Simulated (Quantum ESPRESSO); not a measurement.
Some values are withheld and marked by numbers in brackets.

## Bands by layer and vacuum level of an H-terminated C(111) film of 8 planes

The cell holds 10 atoms: 2 H and 8 C. Its edges and angles: a = 2.522 Å, b = 2.522 Å, c = 22.913 Å, α = 90.0°, β = 90.0°, γ = 60.0°. It derives from C. How the cell was made: hydrogen film; 8 atomic planes, hydrogen on both faces; atomic planes: 8.; then relaxed. Regions: L1, 1 atom (1 H); L2, 1 atom (1 C); L3, 1 atom (1 C); mid, 4 atoms (4 C); rest, 3 atoms (2 C and 1 H). Vacuum lies along c.

```xyz
10
Lattice="2.5223 0.0000 0.0000 1.2611 2.1843 0.0000 0.0000 0.0000 22.9131" Properties=species:S:1:pos:R:3
H     0.0000    0.0000   15.8908
C     0.0000    0.0000   14.7734
C     2.5223    1.4562   14.2893
C     2.5223    1.4562   12.7437
C     1.2611    0.7281   12.2288
C     1.2611    0.7281   10.6843
C     0.0000    0.0000   10.1694
C     0.0000    0.0000    8.6238
C     2.5223    1.4562    8.1397
H     2.5223    1.4562    7.0223
```

```yaml
method: DFT, PBEsol, plane waves, ultrasoft GBRV pseudopotentials, scalar-relativistic
program: Quantum ESPRESSO 7.5
settings_of_one_run: cutoff 544.2 eV, 12×12×1 k-mesh, fd occupations, smearing width 0.02 eV, gbrv-pbesol-1.5, 27 bands, spectral half width 0.05 eV, supercell matrix ([1, 0, 0], [0, 1, 0], [0, 0, 1]), weights of the smooth orbitals' plane-wave coefficients, renormalised
notes: The affinity uses the Kohn–Sham gap, which is too small, so the true affinity is lower and the true ionisation potential usually higher.
ionisation_potential: [1]
electron_affinity_kohn_sham: 0.84 eV
states_held_at_the_top: 2.86 eV at Γ (44 % on each face)
```

Q: Give the missing entries.

[1] ionisation potential (HC4): 3.70 eV. The valence top of an H-terminated C(111) film of 8 planes lies 3.70 eV below the vacuum and the lowest empty level 0.84 eV.

Measured cost of this study's runs, whether or not they are used above (PBEsol, HC4, 10 atoms, cutoff 544.2 eV), on shared hosts:

| program | run | k-mesh | hardware | wall time |
| --- | --- | --- | --- | --- |
| Quantum ESPRESSO's pw.x | relaxation of atoms | 12×12×1 | 4 MPI ranks of Arm Neoverse V2 | 92 s |
| Quantum ESPRESSO's pw.x | SCF | 12×12×1 | 4 MPI ranks of Arm Neoverse V2 | 21 s |
| Quantum ESPRESSO's pp.x and average.x | post-processing | 12×12×1 | 1 thread of Arm Neoverse V2 | 1.2 s |
| Quantum ESPRESSO's pw.x | bands at fixed density | – | 4 MPI ranks of Arm Neoverse V2 | 17 s |

Each time is that of one step. Some steps read the files of earlier runs, which need not all be listed here.

[Logs are printed without paths, hosts, clocks, repeated set-up lines and the standing remarks that a program may print on its own settings, such as how far it seeks lower states.]

[Hosts, paths, dates, database ids (printed as entryN), source tags and the programs' standing remarks are cut or masked in the printed files.]

[Maps of the electrostatic potential energy from the unnamed code leave out the sawtooth potential of an applied field or a dipole correction, so their vacuum need not be flat; work functions include it.]
